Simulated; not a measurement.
# Simulated STM of W2CCl2 MXene, 2 layers, AB, part 2 of 4

Wanted: filled- and empty-state images of W2CCl2 MXene, 2 layers, AB.

Plane-wave DFT, LDA, built-in PAW (the session's first sound run).

So far. Step 2 (Relaxing the slab): The lattice constant a goes from 3.125 to 2.996 Å.

### 3. Images and spectra

This step: plane-wave DFT, LDA, built-in PAW; Tersoff-Hamann images.

In the Tersoff-Hamann model the current follows the density of the states between the Fermi level and the bias, at the tip's place. That density is a faint tail, so the mesh is dense, empty bands are added and converged tightly, and narrow windows give the spectrum.

The cell differs from the one that the last finished run ended in (c 60.626 → 32.904 Å).

input.yaml

```yaml
crystal:
  lattice:
    - [2.9957264987, 0.0, 0.0]
    - [-1.4978632493, 2.5943752506, 0.0]
    - [0.0, 0.0, 32.9039687517]
  atoms:
    - { symbol: Cl, position: [0.3333333333, 0.6666666667, 0.2583275004] }
    - { symbol: W, position: [0.6666666667, 0.3333333333, 0.3154396331] }
    - { symbol: C, position: [0.0, 0.0, 0.3533182248] }
    - { symbol: W, position: [0.3333333333, 0.6666666667, 0.3911944395] }
    - { symbol: Cl, position: [0.6666666667, 0.3333333333, 0.4483191767] }
    - { symbol: Cl, position: [0.6666666667, 0.3333333333, 0.5516808233] }
    - { symbol: W, position: [0.0, 0.0, 0.6088055605] }
    - { symbol: C, position: [0.3333333333, 0.6666666667, 0.6466817752] }
    - { symbol: W, position: [0.6666666667, 0.3333333333, 0.6845603669] }
    - { symbol: Cl, position: [0.0, 0.0, 0.7416724996] }
kpoints:
  mp_grid: { grid: [24, 24, 1] }
hamiltonian:
  xc: lda
scf:
  occupations: { method: fermi_dirac, width: 0.05 }
  convergence: { dr2_threshold: 1.0e-09 }
  n_extra_bands: 18
efield:
  axis: 3
  dipole_correction: true
  ramp_position: 0.97
  ramp_width: 0.06
output:
  band_densities:
    - { e_range: [-1.2, 0] }
    - { e_range: [-2.0, 0] }
    - { e_range: [-2.8, 0] }
    - { e_range: [0, 1.2] }
    - { e_range: [0, 2.0] }
    - { e_range: [0, 2.8] }
    - { e_range: [-3.0, -2.8] }
    - { e_range: [-2.8, -2.6] }
    - { e_range: [-2.6, -2.4] }
    - { e_range: [-2.4, -2.2] }
    - { e_range: [-2.2, -2.0] }
    - { e_range: [-2.0, -1.8] }
    - { e_range: [-1.8, -1.6] }
    - { e_range: [-1.6, -1.4] }
    - { e_range: [-1.4, -1.2] }
    - { e_range: [-1.2, -1.0] }
    - { e_range: [-1.0, -0.8] }
    - { e_range: [-0.8, -0.6] }
    - { e_range: [-0.6, -0.4] }
    - { e_range: [-0.4, -0.2] }
    - { e_range: [-0.2, 0.0] }
    - { e_range: [0.0, 0.2] }
    - { e_range: [0.2, 0.4] }
    - { e_range: [0.4, 0.6] }
    - { e_range: [0.6, 0.8] }
    - { e_range: [0.8, 1.0] }
    - { e_range: [1.0, 1.2] }
    - { e_range: [1.2, 1.4] }
    - { e_range: [1.4, 1.6] }
    - { e_range: [1.6, 1.8] }
    - { e_range: [1.8, 2.0] }
    - { e_range: [2.0, 2.2] }
    - { e_range: [2.2, 2.4] }
    - { e_range: [2.4, 2.6] }
    - { e_range: [2.6, 2.8] }
    - { e_range: [2.8, 3.0] }
  band_residual_tolerance: 0.0001
  dos: { projected: true, e_range: [-5, 4] }
  write_potential: true
  write_density: true
  volumetric_format: npy
```

Command:

```
> dft run input.yaml --threads 4 --pin off --max-ram 6144MiB --backend cpu --events-out ev --progress --plain --runs-dir out
```

Numbers of over 12 decimals in the logs are rounded to 6 here.

Log:

```text
[...]
Crystal: 10 atoms, lattice volume = 255.731 Å³
Basis set: ecut = 420 eV, 4849 PW (Γ)
Bands: 64, of which v1, the nominal top of the filled ones, is band 46 counted from 1 (45 counted from 0)
Symmetry: 6 space group operations
k-points: 61 of 576 (time reversal used)
[...]
SCF iter   1: F=—  HF=-45182.745975 eV  |F-HF|=—  |Δ(HF+E_count)|=         —  Δρ=1.20e-2  dr2=1.38e0  ethr=1.77e-3  p=0.000 e·Å  D=2.03e-13 V/Å  ΔV_dip=-0.00 eV  dr2_dipole=7.20e-7  V_vac-E_F(+/−)=5.26/5.26 eV  ⟨swp⟩=7.9  Hψ=19652  notcnv=0  defer=101
efield: sawtooth ramp at fractional position 0.9700 (set: `efield.ramp_position`, or a place that a band, a saddle search or an elastic batch's reference lends), width 0.0600; the density the first Hamiltonian is built on has a dipole p = 0.000 e·Å; the dipole correction subtracts the counter field D = 2.03e-13 V/Å, which shifts the + side's vacuum level by -0.00 eV against the − side's; the planar-averaged density in the ramp window peaks in size at 3.0e-5 e/Å³
[...]
SCF iter   2: F=—  HF=-45182.581267 eV  |F-HF|=—  |Δ(HF+E_count)|=   1.65e-1  Δρ=3.83e-3  dr2=4.51e-2  ethr=1.50e-3  p=0.000 e·Å  D=1.94e-6 V/Å  ΔV_dip=-0.00 eV  dr2_dipole=8.33e-7  V_vac-E_F(+/−)=4.35/4.35 eV  ⟨swp⟩=2.1  Hψ=5088  notcnv=0  defer=432
[...]
SCF iter   9: F=-45182.567148 eV  HF=-45182.567148 eV  |F-HF|=2.62e-10  |Δ(HF+E_count)|=  4.22e-10  Δρ=3.93e-7  dr2=4.13e-10  ethr=1.09e-12  p=0.000 e·Å  D=1.08e-9 V/Å  ΔV_dip=-0.00 eV  dr2_dipole=2.08e-13  V_vac-E_F(+/−)=4.37/4.37 eV  ⟨swp⟩=17.2  Hψ=22093  notcnv=0
SCF 1 converged in 9 iterations: F = -45182.567148 eV  dr2 = 4.13e-10
[...]
SCF converged after 9 iterations
Free energy (F): -45182.567148 eV
[...]
Internal energy: -45182.529809 eV  (E = F + TS)
E sigma→0 (E₀):  -45182.548479 eV
Entropy (-TS):   -0.037339 eV (-3.734 meV/atom)
Fermi energy:    6.752283 eV
Dipole field:    D = 0.000001 V/Å  (p = 0.000001 e·Å, saw-weighted, corrected)
Work function:   Φ+ = 4.3731 eV   Φ− = 4.3732 eV
Levels:          The Fermi level and band energies are counted from a zero that moves with the ramp; work functions are not
[...]
--- Band table (eV; the first three rows and the last of 61) ---
  k-point 0: bands = [... 42 lower, 4.9771, 4.9771, 4.9814, 4.9814, 7.0299, 7.0299, 7.0454, 7.0454, ... 14 higher]
  k-point 1: bands = [... 42 lower, 4.9698, 4.9773, 5.0535, 5.0600, 6.9165, 6.9456, 7.0088, 7.0229, ... 14 higher]
  k-point 2: bands = [... 42 lower, 4.8817, 4.9013, 5.2149, 5.2230, 6.7029, 6.7666, 7.0044, 7.0202, ... 14 higher]
  k-point 60: bands = [... 42 lower, 6.2353, 6.3587, 6.3587, 6.4697, 6.4697, 6.4737, 8.0113, 8.0201, ... 14 higher]
--- Band densities, each state counted as filled ---
  window                                       electrons  max residual (eV)  cut levels
  e_range: [-1.2, 0]                            5.687500             3.8e-6           0
  e_range: [-2, 0]                              7.611111             3.8e-6           0
  e_range: [-2.8, 0]                            9.333333             3.8e-6           0
  e_range: [0, 1.2]                             7.670139             3.5e-5           0
  e_range: [0, 2]                              13.364583             3.5e-5           0
  e_range: [0, 2.8]                            16.322917             3.5e-5           0
  e_range: [-3, -2.8]                           0.812500             2.9e-6           0
  e_range: [-2.8, -2.6]                         0.562500             2.5e-6           0
  e_range: [-2.6, -2.4]                         0.340278             2.3e-6           0
  e_range: [-2.4, -2.2]                         0.194444             2.1e-6           0
  e_range: [-2.2, -2]                           0.625000             2.5e-6           0
  e_range: [-2, -1.8]                           0.687500             2.7e-6           0
  e_range: [-1.8, -1.6]                         0.388889             2.5e-6           0
  e_range: [-1.6, -1.4]                         0.451389             2.4e-6           0
  e_range: [-1.4, -1.2]                         0.395833             2.5e-6           0
  e_range: [-1.2, -1]                           0.270833             2.5e-6           0
  e_range: [-1, -0.8]                           0.895833             3.4e-6           0
  e_range: [-0.8, -0.6]                         0.937500             2.7e-6           0
  e_range: [-0.6, -0.4]                         1.277778             2.8e-6           0
  e_range: [-0.4, -0.2]                         1.472222             3.8e-6           0
  e_range: [-0.2, 0]                            0.833333             3.8e-6           0
  e_range: [0, 0.2]                             1.145833             1.1e-5           0
  e_range: [0.2, 0.4]                           2.090278             1.8e-5           0
  e_range: [0.4, 0.6]                           1.416667             3.5e-5           0
  e_range: [0.6, 0.8]                           1.166667             3.4e-5           0
  e_range: [0.8, 1]                             0.770833             3.0e-5           0
  e_range: [1, 1.2]                             1.079861             3.3e-5           0
  e_range: [1.2, 1.4]                           1.350694             3.5e-5           0
  e_range: [1.4, 1.6]                           1.416667             3.5e-5           0
  e_range: [1.6, 1.8]                           1.375000             2.9e-5           0
  e_range: [1.8, 2]                             1.552083             3.3e-5           0
  e_range: [2, 2.2]                             1.177083             3.2e-5           0
  e_range: [2.2, 2.4]                           0.437500             2.2e-5           0
  e_range: [2.4, 2.6]                           0.687500             2.4e-5           0
  e_range: [2.6, 2.8]                           0.656250             3.4e-5           0
  e_range: [2.8, 3]                             1.270833             3.5e-5           0
```

Run time: 36 s. Hardware: 4 threads of Arm Neoverse V2, shared host; peak memory 1.4 GiB.

The column dr2 measures how far the density is from self-consistency, as an energy; F and HF (Harris–Foulkes) agree once it is small.

Numbers from this step:

| Item | Value |
| --- | --- |
| energy at zero smearing | -45182.5485 eV |
| work function, upper face | 4.373 eV |
| dipole along the normal | 7.68e-7 e·Å |
| decay constant at -1.2 V | 1.257 Å⁻¹ |
| decay constant at -2 V | 1.275 Å⁻¹ |
| decay constant at -2.8 V | 1.289 Å⁻¹ |
| decay constant at +1.2 V | 1.200 Å⁻¹ |
| decay constant at +2 V | 1.167 Å⁻¹ |
| decay constant at +2.8 V | 1.034 Å⁻¹ |

Tip height over the top atom over a1 and a2. Constant current at the density 9.018e-05 e/Å^3, sample bias +1.2 V.

Ten even steps from '_' (2.933 Å) to '@' (3.029 Å):
```
@@@@@@@@%%####**++++++====++++++**####%%@@@@@@@@
@@@@@@%%####**++====------====++**####%%@@@@@@@@
@@@@%%##****++==----::::----==++****##%%@@@@@@@@
@@%%##****++==--::::..::::--==++****##%%@@@@@@@@
%%####**++----::........::----++**####%%@@@@@@@@
%%##**++==--....______....--==++**##%%%%@@@@@@%%
##**++==--::..________..::--==++**##%%%%@@@@%%%%
**++==--::..__________..::--==++**##%%%%%%%%%%##
**++==--::..________..::--==++**##%%%%%%%%%%%%##
**++--::....______....::--++**####%%%%@@%%%%####
++==--::::........::::--==++**##%%%%@@@@%%%%##**
++==----::::..::::----==++**##%%%%@@@@@@%%%%##**
++++==------------==++++**##%%%%@@@@@@@@%%%%##**
**++======--======++****##%%%%@@@@@@@@@@%%%%##**
**++++++++++++++++**####%%%%@@@@@@@@@@@@%%%%####
******************####%%%%@@@@@@@@@@@@@@%%%%####
######****########%%%%%%@@@@@@@@@@@@@@@@%%%%%%##
%%##########%%%%%%%%%%@@@@@@@@@@@@@@@@@@%%%%%%%%
%%%%%%%%%%%%%%%%%%%%@@@@@@@@@@@@@@@@@@@@%%%%%%%%
@@@@@@@@@@@@@@@@%%%%%%%%%%%%%%%%%%%%%%%%%%@@@@@@
@@@@@@@@@@@@@@@@%%%%%%%%%%%%%%%%%%%%%%%%@@@@@@@@
@@@@@@@@@@@@@@%%%%%%##############%%%%%%@@@@@@@@
@@@@@@@@@@@@%%%%######********######%%%%@@@@@@@@
@@@@@@@@@@%%%%##******++++++******##%%%%@@@@@@@@
```
Columns: a1 from 0 to 0.958; rows upwards: a2 from 0 to 0.958.

Tip height over the top atom over a1 and a2. Constant current at the density 7.469e-07 e/Å^3, sample bias +1.2 V.

Values in Å, 12 rows by 16 columns, each cell a mean:
```
4.999 4.999 4.998 4.998 4.997 4.996 4.996 4.995 4.995 4.996 4.996 4.997 4.998 4.998 4.999 4.999
4.999 4.998 4.996 4.994 4.993 4.991 4.990 4.990 4.991 4.992 4.994 4.996 4.997 4.999 5.000 4.999
4.999 4.997 4.994 4.991 4.988 4.987 4.987 4.987 4.989 4.991 4.994 4.997 4.999 5.001 5.001 5.001
4.999 4.996 4.992 4.989 4.986 4.985 4.985 4.987 4.990 4.993 4.997 5.000 5.003 5.004 5.004 5.002
4.999 4.995 4.991 4.988 4.986 4.986 4.987 4.989 4.994 4.998 5.002 5.005 5.007 5.008 5.006 5.004
4.999 4.995 4.991 4.989 4.987 4.988 4.991 4.994 4.999 5.004 5.008 5.010 5.011 5.011 5.008 5.004
4.999 4.995 4.992 4.991 4.991 4.993 4.996 5.001 5.005 5.010 5.013 5.014 5.014 5.012 5.008 5.004
4.999 4.996 4.994 4.994 4.995 4.998 5.002 5.006 5.011 5.013 5.016 5.016 5.014 5.012 5.007 5.004
4.999 4.997 4.996 4.997 5.000 5.002 5.006 5.009 5.013 5.015 5.016 5.015 5.012 5.010 5.006 5.003
4.999 4.998 4.998 4.999 5.002 5.004 5.007 5.009 5.012 5.012 5.012 5.011 5.009 5.007 5.004 5.001
4.999 4.999 4.999 5.001 5.002 5.004 5.006 5.007 5.008 5.007 5.007 5.006 5.005 5.003 5.001 5.000
4.999 4.999 4.999 4.999 5.001 5.001 5.002 5.001 5.001 5.002 5.001 5.001 5.000 5.000 4.999 4.999
```
Columns: a1 from 0 to 0.958; rows upwards: a2 from 0 to 0.958.

Tip height over the top atom over a1 and a2. Constant current at the density 2.343e-04 e/Å^3, sample bias +2.8 V.

Ten even steps from '0' (2.934 Å) to '9' (3.034 Å):
```
999987765544445567789999
999876654433344566789999
998766543222234566789999
987654432212234456789999
876643221111223466788998
776542110001124567788888
765432100001234567788887
654321000001234567788877
654221000012245677888877
543211000112345677888776
543221111223456777887776
543222122234566778887766
544332233445667788887766
554443444556677888887766
655544555667778888887776
666656666777788888887777
776666777777888888887777
777777777888888888888877
888888888888888888888888
999998888887777777888888
999999888877777777888899
999999887777666777788999
999998877766666677788999
999998776655555667789999
```
Columns: a1 from 0 to 0.958; rows upwards: a2 from 0 to 0.958.

Tip height over the top atom over a1 and a2. Constant current at the density 1.609e-04 e/Å^3, sample bias +2 V.

Ten even steps from '_' (2.942 Å) to '@' (3.033 Å):
```
@@@@@@@@%%##****++============++****##%%@@@@@@@@
@@@@@@%%##****++==----------==++****##%%@@@@@@@@
@@@@%%##**++====--::::::::--====++**##%%@@@@@@@@
%%%%##**++==--::::......::::--==++**##%%%%@@@@@@
%%##**++==--::....____....::--==++**##%%%%@@@@%%
##****==--::....______....::--==****##%%%%%%%%%%
##**++==::....________....::==++**####%%%%%%%%##
**++==--::..__________..::--==++**####%%%%%%####
++==--::..____________..::--==++**####%%%%####**
++==--::..__________..::--==++****##########****
++==--::............::--==++++**############**++
====--::::......::::--====++**##############**++
++==----::::::::----==++++****############****++
++======------======++++****##############****++
++++++========++++++****####################****
******++++++**********######################****
##************##################################
################################################
%%%%%%%%%%%%%%%%%%%%####################%%%%%%%%
%%@@@@@@%%%%%%%%%%%%##################%%%%%%%%%%
@@@@@@@@@@@@%%%%%%########****########%%%%%%@@@@
@@@@@@@@@@@@%%%%####**************####%%%%@@@@@@
@@@@@@@@@@%%%%####****++++++++****####%%%%@@@@@@
@@@@@@@@%%%%####**++++++==++++++**####%%%%@@@@@@
```
Columns: a1 from 0 to 0.958; rows upwards: a2 from 0 to 0.958.

Density over a1 and a2. Constant height 5 Å over the top atom, sample bias +2 V.

Values in units of 1e-6 e/Å³, 12 rows by 16 columns, each cell a mean:
```
1.5 1.5 1.5 1.5 1.5 1.5 1.5 1.5 1.5 1.5 1.5 1.5 1.5 1.5 1.5 1.5
1.5 1.5 1.5 1.5 1.5 1.5 1.5 1.5 1.5 1.5 1.5 1.5 1.5 1.5 1.5 1.5
1.5 1.5 1.5 1.5 1.5 1.5 1.5 1.5 1.5 1.5 1.5 1.5 1.5 1.5 1.5 1.5
1.5 1.5 1.5 1.5 1.5 1.5 1.5 1.5 1.5 1.5 1.5 1.5 1.5 1.5 1.5 1.5
1.5 1.5 1.5 1.5 1.5 1.5 1.5 1.5 1.5 1.5 1.5 1.5 1.5 1.5 1.5 1.5
1.5 1.5 1.5 1.5 1.5 1.5 1.5 1.5 1.5 1.5 1.5 1.5 1.6 1.5 1.5 1.5
1.5 1.5 1.5 1.5 1.5 1.5 1.5 1.5 1.5 1.5 1.6 1.6 1.6 1.6 1.5 1.5
1.5 1.5 1.5 1.5 1.5 1.5 1.5 1.5 1.5 1.6 1.6 1.6 1.6 1.6 1.5 1.5
1.5 1.5 1.5 1.5 1.5 1.5 1.5 1.5 1.6 1.6 1.6 1.6 1.6 1.5 1.5 1.5
1.5 1.5 1.5 1.5 1.5 1.5 1.5 1.5 1.6 1.6 1.6 1.6 1.5 1.5 1.5 1.5
1.5 1.5 1.5 1.5 1.5 1.5 1.5 1.5 1.5 1.5 1.5 1.5 1.5 1.5 1.5 1.5
1.5 1.5 1.5 1.5 1.5 1.5 1.5 1.5 1.5 1.5 1.5 1.5 1.5 1.5 1.5 1.5
```
Columns: a1 from 0 to 0.958; rows upwards: a2 from 0 to 0.958.

The local density of states 4 A over the top atom by energy, zero at the Fermi level; values in e/(Å³ eV):

```tsv
energy (eV)	mean over the cell	over Cl (atom 10)	over W (atom 9)
-2.90	1.5e-6	1.6e-6	1.4e-6
-2.70	9.7e-7	1.0e-6	8.9e-7
-2.50	4.4e-7	4.9e-7	3.8e-7
-2.30	5.1e-7	5.4e-7	4.9e-7
-2.10	1.4e-6	1.4e-6	1.3e-6
-1.90	1.6e-6	1.6e-6	1.5e-6
-1.70	8.2e-7	8.4e-7	7.8e-7
-1.50	1.1e-6	1.1e-6	1.0e-6
-1.30	9.3e-7	1.0e-6	8.8e-7
-1.10	6.9e-7	7.2e-7	6.7e-7
-0.90	4.6e-6	4.6e-6	4.5e-6
-0.70	4.0e-6	4.2e-6	3.9e-6
-0.50	4.0e-6	4.0e-6	3.9e-6
-0.30	5.6e-6	5.9e-6	5.4e-6
-0.10	7.7e-6	7.8e-6	7.7e-6
0.10	5.2e-6	5.4e-6	5.3e-6
0.30	1.3e-5	1.4e-5	1.3e-5
0.50	6.2e-6	6.4e-6	6.6e-6
0.70	5.5e-6	5.4e-6	6.2e-6
0.90	5.0e-6	4.8e-6	5.5e-6
1.10	5.7e-6	5.3e-6	6.4e-6
1.30	6.0e-6	5.8e-6	6.3e-6
1.50	9.6e-6	1.1e-5	9.2e-6
1.70	8.8e-6	9.8e-6	8.6e-6
1.90	1.1e-5	1.0e-5	1.2e-5
2.10	8.6e-6	7.6e-6	1.0e-5
2.30	1.0e-5	1.0e-5	1.0e-5
2.50	1.8e-5	1.8e-5	1.8e-5
2.70	2.6e-5	2.8e-5	2.6e-5
2.90	4.1e-5	4.9e-5	3.8e-5
```

States from 0 to 1.2 eV. Planar mean of the window's density against height over the top atom:

```tsv
height over the top atom (Å)	planar mean of the window's density (e/Å³)
1.50	0.00318
1.75	0.00178
2.00	9.9e-4
2.25	5.5e-4
2.50	3.0e-4
2.75	1.6e-4
3.00	9.0e-5
3.25	4.9e-5
3.50	2.7e-5
3.75	1.5e-5
4.00	8.1e-6
4.25	4.5e-6
4.50	2.4e-6
4.75	1.4e-6
5.00	7.5e-7
5.25	4.1e-7
5.50	2.3e-7
5.75	1.3e-7
6.00	7.2e-8
6.25	4.1e-8
6.50	2.3e-8
6.75	1.3e-8
7.00	7.3e-9
```

Projected DOS per atom over height of the atomic layer and energy from the Fermi level. Layers: Cl W C W Cl Cl W C W Cl from below.

Ten even steps from '_' (0.02 states/eV) to '@' (1.56 states/eV), each cell a mean:
```
__::..::____::..::__
__::..::____::..::__
..++::++....++::++..
__--..--____--..--__
__**__**____**__**__
..@@__@@....@@__@@..
__%%__%%____%%__%%__
__**__**____**__**__
..@@..@@....@@..@@..
..##__##....##__##..
..%%..##....##..%%..
..++__++....++__++..
__::__::____::__::__
__::__::____::__::__
..--__--....--__--..
__..__..____..__..__
..::__::....::__::..
::::..::::::::..::::
==......====......==
--..__..----..__..--
==..__..====..__..==
==::__::====::__::==
```
Columns: height of the atomic layer (Å) from 8.5 to 24.4 (not evenly spaced); rows upwards: energy from the Fermi level (eV) from -4.97 to 3.92.

Band density in the ca plane at fractional y = 0.667, with atoms of Cl and W and C within 0.2 Å of it.

Ten steps, logarithmic in the rise over the least value, from '0' (0.00 Å⁻³) to '9' (0.21 Å⁻³), each cell a mean:
```
67643455432234554347897656898634555321000000
67643555432234555347897656898634555321000000
88753444322223444357886556788643444321000000
99875333221123332356666666666642233321000000
99996321211122321345557888645542123211000000
99996411111122221345547888645542123211000000
99975322221123332356666776666642233221000000
88753344322223443357876556687643444321000000
```
Columns run along c (16.0 Å, from fractional 0.38 to 0.87 of the cell), rows up along a (3.0 Å). Atoms in or near the plane, at fractional coordinates: W at (0.39, 0.33), C at (0.65, 0.33).

(Part 2 of 4 ends here.)

[Logs are printed without paths, hosts, clocks, repeated set-up lines and the standing remarks that a program may print on its own settings, such as how far it seeks lower states.]

[Hosts, paths, dates, database ids (printed as entryN), source tags and the programs' standing remarks are cut or masked in the printed files.]
